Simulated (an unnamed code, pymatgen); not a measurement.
## What does FeNiBr6 look like in a diffractometer?

Space group R-3 (no. 148), a = 6.4211 Å, c = 17.0384 Å.

```csv
site,atom,x,y,z
18f,Br,0.3590,0.0054,0.2506
3a,Ni,0,0,0
3b,Fe,1/3,2/3,1/6
```

The structure is made up (other elements in a known structure type) and was relaxed with DFT (PBE) in that symmetry; it need not be stable.

Predict the lines for Cu Kα1 X-rays, λ = 1.54056 Å, 2° to 40° (lines of intensity 0.1 or more), with no thermal factor.

| 2θ (°) | d (Å) | I | hkl |
| --- | --- | --- | --- |
| 16.757 | 5.2864 | 0.3 | 101 |
| 19.043 | 4.6566 | 28.9 | 012 |
| 26.334 | 3.3815 | 3.6 | 104 |
| 27.764 | 3.2105 | 5.7 | 110 |
| 31.477 | 2.8397 | 13.5 | 006 |
| 31.996 | 2.7949 | 100.0 | 113 |
| 33.886 | 2.6432 | 0.3 | 202 |
| 38.639 | 2.3283 | 7.6 | 024 |

The strongest lines are 113 at 32.00°, 012 at 19.04° and 006 at 31.48°. These are simulated lines (pymatgen; kinematic powder X-ray diffraction, neutral independent atoms without anomalous dispersion, Lorentz-polarisation factor of an unpolarised beam without monochromator). In this Laue class inequivalent planes fall at the same angle; a line is named by one strong member, which may differ between radiations.

Give the powder pattern for neutrons of λ = 2.52 Å, 2θ from 0° to 60° (lines of intensity 0.1 or more; isotropic B of 0.46 Å² (Br), 0.42 Å² (Ni) and 0.54 Å² (Fe)).

```
2θ (°)   d (Å)      I  hkl
27.578  5.2864    0.4  101
31.398  4.6566   58.1  012
43.754  3.3815   16.2  104
52.681  2.8397    6.3  006
53.593  2.7949  100.0  113
56.939  2.6432    5.9  202
```

The strongest lines are 113 at 53.59°, 012 at 31.40° and 104 at 43.75°. These are simulated lines (pymatgen; kinematic powder neutron diffraction, constant wavelength, bound coherent scattering lengths of natural elements, Lorentz factor 1/(sin² θ cos θ), nuclear scattering alone). In this Laue class inequivalent planes fall at the same angle; a line is named by one strong member, which may differ between radiations.

Scattering powers: Br Z = 35, b = 6.795 fm, Ni Z = 28, b = 10.3 fm and Fe Z = 26, b = 9.45 fm.

What the underlying runs cost (FeNiBr6), all on 4 threads of Arm Neoverse V1, shared host:

| program | run | level | atoms | k-mesh | cutoff | wall time |
| --- | --- | --- | --- | --- | --- | --- |
| pymatgen | X-ray powder pattern | – | – | – | – | 1.7 s |
| pymatgen | neutron powder pattern | – | – | – | – | 1.6 s |
| unnamed code | cell relaxation | PBE, spin-polarised | 8 | 5×5×5 | 420 eV | 91 s |

[Logs are printed without paths, hosts, clocks, repeated set-up lines and the standing remarks that a program may print on its own settings, such as how far it seeks lower states.]

[A formula made up here can match a known compound.]
